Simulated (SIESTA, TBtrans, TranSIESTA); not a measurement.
# Zr chain with one bond drawn out by 0.3 Å: electron transport, first of a series, part 4 of 5

How does the conductance change along a series of junctions, the first being Zr chain with one bond drawn out by 0.3 Å? The current runs along the third cell vector; the first and last atoms are layers of the leads.

SIESTA 5.4.2, TranSIESTA 5.4.2 and TBtrans 5.4.2; PBEsol, numerical atomic orbitals (DZP), PseudoDojo norm-conserving files converted to PSML; Green functions with half-infinite leads (the session's first sound run).

So far, conductance (G₀): step 4 (T(E) at 0 V) 4.49; step 8 (another cell, case stretch 0.7 Å) 2.96; step 11 (another cell, case stretch 1.2 Å) 1.63.

## 14. Transmission at zero bias, case stretch 1.8 Å

Level of this step: PBEsol, numerical atomic orbitals (DZP), PseudoDojo norm-conserving files converted to PSML; open system by non-equilibrium Green functions (TBtrans).

Changed here: stretch 1.8 Å. The self-consistent run for this step, of the same form as before, is left out; it ended after 34 cycles with 0.010 electron out of balance.

Input file TBT.fdf:

```
TS.Voltage 0 eV
%block TBT.k
  1 0 0 0.0
  0 1 0 0.0
  0 0 1 0.0
%endblock TBT.k
%block TBT.Contour.line
  from -2.0125 eV to 2.0125 eV
  delta 0.025 eV
  method mid-rule
%endblock TBT.Contour.line
TBT.T.Bulk true
TBT.DOS.Gf true
TBT.T.Eig 3
TBT.Elecs.Eta 0.0001 eV
TBT.DOS.A true
TBT.Current.Orb true
%include DEV.fdf
```

Run with:

```
$ OMP_NUM_THREADS=1 mpirun -n 4 tbtrans TBT.fdf > s3.tbt0.out
```

Output:

```text
[set-up: chosen lines alone; mixer, timer, moment and ruler lines and repeats of a warning are left out throughout]
                           *  WELCOME TO TBtrans  *
reinit: Reading from file TBT.fdf
reinit: System Label: DEV
tbt: Number of transport k-points = 1
tbt: Electronic temperature (reference)             =  300.0000 K
tbt: No applied bias
tbt:           >> Electrodes <<
tbt: >> Left
tbt:   Chemical shift                               =    0.000000 eV
tbt:   Electronic temperature                       =  300.000000 K
[...]
tbt:   Chemical shift                               =    0.000000 eV
tbt:   Electronic temperature                       =  300.000000 K
tbt:   Electrode self-energy imaginary Eta          =  0.1000E-03 eV
ts:              >> TBtrans contour <<
 Left principal cell is perfect!
 Right principal cell is perfect!
Region (4): [A]-device
  [ 4 -- 7 ]
  [ 1 -- 3 ]
  [ 4 -- 5 ]
  [ 8 -- 10 ]
  [ 6 -- 7 ]
Region (3): [TRI] device region
tbt: [memory] sum of electrode and sparse: 755.031 kB
tbt: Estimated file size of DEV.TBT.nc: 2.570 MB
[...]
Currents (ensure entire Fermi function window):
Left -> Right, V [V] / I [A]:  0.00000     V /  0.00000     A
Left -> Right, V [V] / P [W]:  0.00000     V /  0.00000     W
```

Run time: 1.5 s. Hardware: 4 MPI ranks of Arm Neoverse V2, shared host; peak memory 0.21 GiB.

The conductance is 0.956 G0, 0.21 times that of the case stretch 0.3 Å.

## 15. Self-consistent junction under bias, case stretch 1.8 Å, bias 0.5 V

This step: PBEsol, numerical atomic orbitals (DZP), PseudoDojo norm-conserving files converted to PSML; open system by non-equilibrium Green functions (TranSIESTA 5.4.2).

At this level the bias starts from its own zero-bias density: 0.5 V.

Input file DEV.fdf:

```
SystemLabel DEV
NumberOfAtoms 10
NumberOfSpecies 1
%block ChemicalSpeciesLabel
  1 40 Zr
%endblock ChemicalSpeciesLabel
LatticeConstant 1.0 Ang
%block LatticeVectors
  9.000000 0.000000 0.000000
  0.000000 9.000000 0.000000
  0.000000 0.000000 27.800000
%endblock LatticeVectors
AtomicCoordinatesFormat Ang
%block AtomicCoordinatesAndAtomicSpecies
  4.500000 4.500000 1.300000 1
  4.500000 4.500000 3.900000 1
  4.500000 4.500000 6.500000 1
  4.500000 4.500000 9.100000 1
  4.500000 4.500000 11.700000 1
  4.500000 4.500000 16.100000 1
  4.500000 4.500000 18.700000 1
  4.500000 4.500000 21.300000 1
  4.500000 4.500000 23.900000 1
  4.500000 4.500000 26.500000 1
%endblock AtomicCoordinatesAndAtomicSpecies
XC.Functional GGA
XC.Authors PBEsol
PAO.BasisSize DZP
PAO.EnergyShift 0.01 Ry
PAO.SplitNorm 0.15
Mesh.Cutoff 300 Ry
ElectronicTemperature 300 K
Spin non-polarized
MaxSCFIterations 120
SCF.MustConverge true
SCF.DM.Tolerance 0.002
SCF.H.Tolerance 0.03 eV
TS.SCF.DM.Tolerance 0.0001
TS.SCF.H.Tolerance 3.675e-04 Ry
SCF.Mixer.Method Pulay
SCF.Mixer.Weight 0.1
SCF.Mixer.History 4
WriteMullikenPop 1
%block kgrid.MonkhorstPack
  1 0 0 0.0
  0 1 0 0.0
  0 0 6 0.0
%endblock kgrid.MonkhorstPack
%block TS.Elecs
  Left
  Right
%endblock TS.Elecs
%block TS.Elec.Left
  HS ELEC.TSHS
  DM-init bulk
  chemical-potential Left
  semi-inf-direction -A3
  electrode-position 1
  bulk true
  Eta 0.0001 eV
  Out-of-core true
  tbt.Out-of-core false
%endblock TS.Elec.Left
%block TS.Elec.Right
  HS ELEC.TSHS
  DM-init bulk
  chemical-potential Right
  semi-inf-direction +A3
  electrode-position end -1
  bulk true
  Eta 0.0001 eV
  Out-of-core true
  tbt.Out-of-core false
%endblock TS.Elec.Right
%block TS.ChemPots
  Left
  Right
%endblock TS.ChemPots
%block TS.ChemPot.Left
  mu V/2
  contour.eq
    begin
      C-Left
      T-Left
    end
%endblock TS.ChemPot.Left
%block TS.Contour.C-Left
  part circle
  from -70.0 eV + V/2 to -10 kT + V/2
  points 40
  method g-legendre
%endblock TS.Contour.C-Left
%block TS.Contour.T-Left
  part tail
  from prev to inf
  points 10
  method g-fermi
%endblock TS.Contour.T-Left
%block TS.ChemPot.Right
  mu -V/2
  contour.eq
    begin
      C-Right
      T-Right
    end
%endblock TS.ChemPot.Right
%block TS.Contour.C-Right
  part circle
  from -70.0 eV - V/2 to -10 kT - V/2
  points 40
  method g-legendre
%endblock TS.Contour.C-Right
%block TS.Contour.T-Right
  part tail
  from prev to inf
  points 10
  method g-fermi
%endblock TS.Contour.T-Right
TS.Elecs.Neglect.Principal true
TS.Contours.Eq.Pole 2.5 eV
%block TS.Contours.nEq
  neq
%endblock TS.Contours.nEq
%block TS.Contour.nEq.neq
  part line
  from -|V|/2 - 5 kT to |V|/2 + 5 kT
  delta 0.02 eV
  method mid-rule
%endblock TS.Contour.nEq.neq
SaveElectrostaticPotential true
DM.UseSaveDM true
SolutionMethod transiesta
TS.Voltage 0.5 eV
TS.SCF.dQ.Converge false
TS.Contours.nEq.Eta 0.005 eV
```

Run with:

```
$ OMP_NUM_THREADS=1 mpirun -n 4 siesta DEV.fdf > s3.scf0.5.out
```

Output:

```text
[...]
initatomlists: Number of atoms, orbitals, and projectors:     10   190   180
siesta: k-grid: Number of k-points = 4
ts: Voltage                                         =    0.5000 Volts
Attempting to read DM, EDM from TSDE file... Succeeded...
InitMesh: MESH = 96 x 96 x 300 = 2764800
[...]
iscf     Eharris(eV)        E_KS(eV)     FreeEng(eV)     dDmax    Ef(eV) dHmax(eV)
[...]
ts-scf:   21   -16936.229243   -16936.223917   -16936.223917  0.000258 -3.064383  0.009492
ts-q:    47.031    35.025     0.985    35.025     0.947 -0.118E-01
[...]
ts-q:    47.030    35.025     0.985    35.025     0.947 -0.127E-01
ts-scf:   24   -16936.222273   -16936.223101   -16936.223101  0.000045 -3.064383  0.000660
[...]
SCF Convergence by DM+H criterion
max |DM_out - DM_in|         :     0.0000450039
max |H_out - H_in|      (eV) :     0.0006604527
     Q(TS) - Q(dev)          :    -0.0126824707
SCF cycle converged after 24 iterations
Total charge                  [Q]  :    119.98732
Excess charge                [dQ]  : -1.26825E-02
siesta:         Total =  -13714.754765
siesta:         Fermi =      -3.064383
dhscf: Vacuum level (max, mean) =   -0.034918   -0.344222 eV
Job completed
```

It took 21 s on 4 MPI ranks; peak memory 1.1 GiB.

The open region is not held to a fixed charge; it ends 0.013 electron under neutrality, which is small.

## 16. Transmission and current under bias, case stretch 1.8 Å, bias 0.5 V

This step: PBEsol, numerical atomic orbitals (DZP), PseudoDojo norm-conserving files converted to PSML; open system by non-equilibrium Green functions (TBtrans 5.4.2).

TBT.fdf, as its differences from that of step 14:

```diff
@@ -1,2 +1,2 @@
-TS.Voltage 0 eV
+TS.Voltage 0.5 eV
 %block TBT.k
```

Run with:

```
$ OMP_NUM_THREADS=1 mpirun -n 4 tbtrans TBT.fdf > s3.tbt0.5.out
```

Output:

```text
[set-up: chosen lines alone; mixer, timer, moment and ruler lines and repeats of a warning are left out throughout]
                           *  WELCOME TO TBtrans  *
reinit: Reading from file TBT.fdf
reinit: System Label: DEV
tbt: Number of transport k-points = 1
tbt: Electronic temperature (reference)             =  300.0000 K
tbt: Voltage                                        =    0.5000 Volts
tbt:           >> Electrodes <<
tbt: >> Left
tbt:   Chemical shift                               =    0.250000 eV
tbt:   Electronic temperature                       =  300.000000 K
[...]
tbt:   Chemical shift                               =   -0.250000 eV
tbt:   Electronic temperature                       =  300.000000 K
tbt:   Electrode self-energy imaginary Eta          =  0.1000E-03 eV
ts:              >> TBtrans contour <<
 Left principal cell is perfect!
 Right principal cell is perfect!
Region (4): [A]-device
  [ 4 -- 7 ]
  [ 1 -- 3 ]
  [ 4 -- 5 ]
  [ 8 -- 10 ]
  [ 6 -- 7 ]
Region (3): [TRI] device region
tbt: [memory] sum of electrode and sparse: 755.031 kB
tbt: Estimated file size of DEV.TBT.nc: 2.570 MB
[...]
Currents (ensure entire Fermi function window):
Left -> Right, V [V] / I [A]: 0.500000     V / 0.178963E-04 A
Left -> Right, V [V] / P [W]: 0.500000     V / -.438609E-05 W
```

It took 1.5 s on 4 MPI ranks; peak memory 0.21 GiB.

The current is 35.8 μA for both spins, so I/V is 0.924 G0. TBtrans prints one spin, half of that. By hand: Landauer's sum over the window from -0.25 to 0.25 eV: T at five even points is 0.874, 0.900, 0.925, 0.948, 0.977, Simpson's rule gives a mean of 0.924, and I ≈ 77.48 µS × 0.924 × 0.5 V = 35.8 μA, with sharp Fermi edges.

## 17. Transmission at zero bias, case stretch 2.5 Å

Changed here: stretch 2.5 Å. The self-consistent run for this step, of the same form as before, is left out; it ended after 35 cycles with 9.1e-4 electron out of balance.

TBT.fdf, as its differences from that of step 16:

```diff
@@ -1,2 +1,2 @@
-TS.Voltage 0.5 eV
+TS.Voltage 0 eV
 %block TBT.k
```

Run with:

```
$ OMP_NUM_THREADS=1 mpirun -n 4 tbtrans TBT.fdf > s4.tbt0.out
```

Output:

```text
[set-up: chosen lines alone; mixer, timer, moment and ruler lines and repeats of a warning are left out throughout]
                           *  WELCOME TO TBtrans  *
reinit: Reading from file TBT.fdf
reinit: System Label: DEV
tbt: Number of transport k-points = 1
tbt: Electronic temperature (reference)             =  300.0000 K
tbt: No applied bias
tbt:           >> Electrodes <<
tbt: >> Left
tbt:   Chemical shift                               =    0.000000 eV
tbt:   Electronic temperature                       =  300.000000 K
[...]
tbt:   Chemical shift                               =    0.000000 eV
tbt:   Electronic temperature                       =  300.000000 K
tbt:   Electrode self-energy imaginary Eta          =  0.1000E-03 eV
ts:              >> TBtrans contour <<
 Left principal cell is perfect!
 Right principal cell is perfect!
Region (4): [A]-device
  [ 4 -- 7 ]
  [ 1 -- 3 ]
  [ 4 -- 5 ]
  [ 8 -- 10 ]
  [ 6 -- 7 ]
Region (3): [TRI] device region
tbt: [memory] sum of electrode and sparse: 734.414 kB
tbt: Estimated file size of DEV.TBT.nc: 2.319 MB
[...]
Currents (ensure entire Fermi function window):
Left -> Right, V [V] / I [A]:  0.00000     V /  0.00000     A
Left -> Right, V [V] / P [W]:  0.00000     V /  0.00000     W
```

It took 1.5 s on 4 MPI ranks; peak memory 0.21 GiB.

The conductance is 0.535 G0, 0.12 times that of the case stretch 0.3 Å.

## 18. Self-consistent junction under bias, case stretch 2.5 Å, bias 0.5 V

This step: PBEsol, numerical atomic orbitals (DZP), PseudoDojo norm-conserving files converted to PSML; open system by non-equilibrium Green functions (TranSIESTA 5.4.2).

At this level the bias starts from its own zero-bias density: 0.5 V.

DEV.fdf, as its differences from that of step 15:

```diff
@@ -10,3 +10,3 @@
   0.000000 9.000000 0.000000
-  0.000000 0.000000 27.800000
+  0.000000 0.000000 28.500000
 %endblock LatticeVectors
@@ -19,7 +19,7 @@
   4.500000 4.500000 11.700000 1
-  4.500000 4.500000 16.100000 1
-  4.500000 4.500000 18.700000 1
-  4.500000 4.500000 21.300000 1
-  4.500000 4.500000 23.900000 1
-  4.500000 4.500000 26.500000 1
+  4.500000 4.500000 16.800000 1
+  4.500000 4.500000 19.400000 1
+  4.500000 4.500000 22.000000 1
+  4.500000 4.500000 24.600000 1
+  4.500000 4.500000 27.200000 1
 %endblock AtomicCoordinatesAndAtomicSpecies
```

Run with:

```
$ OMP_NUM_THREADS=1 mpirun -n 4 siesta DEV.fdf > s4.scf0.5.out
```

Output:

```text
[...]
initatomlists: Number of atoms, orbitals, and projectors:     10   190   180
siesta: k-grid: Number of k-points = 4
ts: Voltage                                         =    0.5000 Volts
Attempting to read DM, EDM from TSDE file... Succeeded...
InitMesh: MESH = 96 x 96 x 300 = 2764800
[...]
iscf     Eharris(eV)        E_KS(eV)     FreeEng(eV)     dDmax    Ef(eV) dHmax(eV)
[...]
ts-scf:   39   -16935.760871   -16935.773400   -16935.773400  0.000652 -3.049171  0.006531
ts-q:    46.997    35.025     1.001    35.025     0.976 -0.645E-03
[...]
ts-q:    46.997    35.025     1.001    35.025     0.976 -0.830E-03
ts-scf:   42   -16935.774762   -16935.776641   -16935.776641  0.000056 -3.049171  0.002858
[...]
SCF Convergence by DM+H criterion
max |DM_out - DM_in|         :     0.0000560239
max |H_out - H_in|      (eV) :     0.0028575239
     Q(TS) - Q(dev)          :    -0.0008297028
SCF cycle converged after 42 iterations
Total charge                  [Q]  :    119.99917
Excess charge                [dQ]  : -8.29703E-04
siesta:         Total =  -13714.308305
siesta:         Fermi =      -3.049171
dhscf: Vacuum level (max, mean) =   -0.034922   -0.352684 eV
Job completed
```

Run time: 34 s. Hardware: 4 MPI ranks; peak memory 1.1 GiB.

The open region is not held to a fixed charge; it ends 8.3e-4 electron under neutrality, which is small.

## 19. Transmission and current under bias, case stretch 2.5 Å, bias 0.5 V

This step: PBEsol, numerical atomic orbitals (DZP), PseudoDojo norm-conserving files converted to PSML; open system by non-equilibrium Green functions (TBtrans 5.4.2).

TBT.fdf, as its differences from that of step 17:

```diff
@@ -1,2 +1,2 @@
-TS.Voltage 0 eV
+TS.Voltage 0.5 eV
 %block TBT.k
```

Run with:

```
$ OMP_NUM_THREADS=1 mpirun -n 4 tbtrans TBT.fdf > s4.tbt0.5.out
```

Output:

```text
[set-up: chosen lines alone; mixer, timer, moment and ruler lines and repeats of a warning are left out throughout]
                           *  WELCOME TO TBtrans  *
reinit: Reading from file TBT.fdf
reinit: System Label: DEV
tbt: Number of transport k-points = 1
tbt: Electronic temperature (reference)             =  300.0000 K
tbt: Voltage                                        =    0.5000 Volts
tbt:           >> Electrodes <<
tbt: >> Left
tbt:   Chemical shift                               =    0.250000 eV
tbt:   Electronic temperature                       =  300.000000 K
[...]
tbt:   Chemical shift                               =   -0.250000 eV
tbt:   Electronic temperature                       =  300.000000 K
tbt:   Electrode self-energy imaginary Eta          =  0.1000E-03 eV
ts:              >> TBtrans contour <<
 Left principal cell is perfect!
 Right principal cell is perfect!
Region (4): [A]-device
  [ 4 -- 7 ]
  [ 1 -- 3 ]
  [ 4 -- 5 ]
  [ 8 -- 10 ]
  [ 6 -- 7 ]
Region (3): [TRI] device region
tbt: [memory] sum of electrode and sparse: 734.414 kB
tbt: Estimated file size of DEV.TBT.nc: 2.319 MB
[...]
Currents (ensure entire Fermi function window):
Left -> Right, V [V] / I [A]: 0.500000     V / 0.104161E-04 A
Left -> Right, V [V] / P [W]: 0.500000     V / -.247628E-05 W
```

The job ended after 1.5 s (4 MPI ranks; peak memory 0.21 GiB).

The current is 20.8 μA for both spins, so I/V is 0.538 G0. TBtrans prints one spin, half of that. By hand: Landauer's sum over the window from -0.25 to 0.25 eV: T at five even points is 0.468, 0.501, 0.537, 0.574, 0.611, Simpson's rule gives a mean of 0.538, and I ≈ 77.48 µS × 0.538 × 0.5 V = 20.8 μA, with sharp Fermi edges.

## 20. T(E) at 0 V, box 9 × 9 × 29.2 Å, case stretch 3.2 Å

Changed here: stretch 3.2 Å. The self-consistent run for this step, of the same form as before, is left out; it ended after 38 cycles with 0.0079 electron out of balance.

TBT.fdf, as its differences from that of step 19:

```diff
@@ -1,2 +1,2 @@
-TS.Voltage 0.5 eV
+TS.Voltage 0 eV
 %block TBT.k
```

Run with:

```
$ OMP_NUM_THREADS=1 mpirun -n 4 tbtrans TBT.fdf > s5.tbt0.out
```

Output:

```text
[set-up: chosen lines alone; mixer, timer, moment and ruler lines and repeats of a warning are left out throughout]
                           *  WELCOME TO TBtrans  *
reinit: Reading from file TBT.fdf
reinit: System Label: DEV
tbt: Number of transport k-points = 1
tbt: Electronic temperature (reference)             =  300.0000 K
tbt: No applied bias
tbt:           >> Electrodes <<
tbt: >> Left
tbt:   Chemical shift                               =    0.000000 eV
tbt:   Electronic temperature                       =  300.000000 K
[...]
tbt:   Chemical shift                               =    0.000000 eV
tbt:   Electronic temperature                       =  300.000000 K
tbt:   Electrode self-energy imaginary Eta          =  0.1000E-03 eV
ts:              >> TBtrans contour <<
 Left principal cell is perfect!
 Right principal cell is perfect!
Region (4): [A]-device
  [ 4 -- 7 ]
  [ 1 -- 3 ]
  [ 4 -- 5 ]
  [ 8 -- 10 ]
  [ 6 -- 7 ]
Region (4): [TRI] device region
tbt: [memory] sum of electrode and sparse: 722.023 kB
tbt: Estimated file size of DEV.TBT.nc: 2.169 MB
[...]
Currents (ensure entire Fermi function window):
Left -> Right, V [V] / I [A]:  0.00000     V /  0.00000     A
Left -> Right, V [V] / P [W]:  0.00000     V /  0.00000     W
```

Wall time 1.5 s (4 MPI ranks); peak memory 0.22 GiB.

The conductance is 0.172 G0, 0.038 times that of the case stretch 0.3 Å. The thermopower is negative, since T(E) rises through the Fermi level.

## 21. Self-consistent junction under bias, box 9 × 9 × 29.2 Å, case stretch 3.2 Å, bias 0.5 V

This step: PBEsol, numerical atomic orbitals (DZP), PseudoDojo norm-conserving files converted to PSML; open system by non-equilibrium Green functions (TranSIESTA 5.4.2).

At this level the bias starts from its own zero-bias density: 0.5 V.

DEV.fdf, as its differences from that of step 18:

```diff
@@ -10,3 +10,3 @@
   0.000000 9.000000 0.000000
-  0.000000 0.000000 28.500000
+  0.000000 0.000000 29.200000
 %endblock LatticeVectors
@@ -19,7 +19,7 @@
   4.500000 4.500000 11.700000 1
-  4.500000 4.500000 16.800000 1
-  4.500000 4.500000 19.400000 1
-  4.500000 4.500000 22.000000 1
-  4.500000 4.500000 24.600000 1
-  4.500000 4.500000 27.200000 1
+  4.500000 4.500000 17.500000 1
+  4.500000 4.500000 20.100000 1
+  4.500000 4.500000 22.700000 1
+  4.500000 4.500000 25.300000 1
+  4.500000 4.500000 27.900000 1
 %endblock AtomicCoordinatesAndAtomicSpecies
```

Run with:

```
$ OMP_NUM_THREADS=1 mpirun -n 4 siesta DEV.fdf > s5.scf0.5.out
```

Output:

```text
[...]
initatomlists: Number of atoms, orbitals, and projectors:     10   190   180
siesta: k-grid: Number of k-points = 4
ts: Voltage                                         =    0.5000 Volts
Attempting to read DM, EDM from TSDE file... Succeeded...
InitMesh: MESH = 96 x 96 x 320 = 2949120
[...]
iscf     Eharris(eV)        E_KS(eV)     FreeEng(eV)     dDmax    Ef(eV) dHmax(eV)
[...]
ts-scf:   41   -16935.485787   -16935.497976   -16935.497976  0.000348 -3.041081  0.010026
ts-q:    46.968    35.025     1.013    35.025     1.000  0.632E-02
[...]
ts-q:    46.969    35.025     1.013    35.025     1.000  0.758E-02
ts-scf:   44   -16935.497476   -16935.497696   -16935.497696  0.000011 -3.041081  0.003503
[...]
SCF Convergence by DM+H criterion
max |DM_out - DM_in|         :     0.0000112453
max |H_out - H_in|      (eV) :     0.0035028704
     Q(TS) - Q(dev)          :     0.0075782537
SCF cycle converged after 44 iterations
Total charge                  [Q]  :    120.00758
Excess charge                [dQ]  :  7.57825E-03
siesta:         Total =  -13714.029360
siesta:         Fermi =      -3.041081
dhscf: Vacuum level (max, mean) =   -0.034924   -0.373563 eV
Job completed
```

The job ended after 36 s (4 MPI ranks; peak memory 1.1 GiB).

The open region is not held to a fixed charge; it ends 0.0076 electron over neutrality, which is small.

(Part 4 of 5 ends here.)

[Logs are printed without paths, hosts, clocks, repeated set-up lines and the standing remarks that a program may print on its own settings, such as how far it seeks lower states.]

[Hosts, paths, dates, database ids (printed as entryN), source tags and the programs' standing remarks are cut or masked in the printed files.]

[The hand estimate by Mott's formula is printed only where it lies within 25 % of the full integral.]
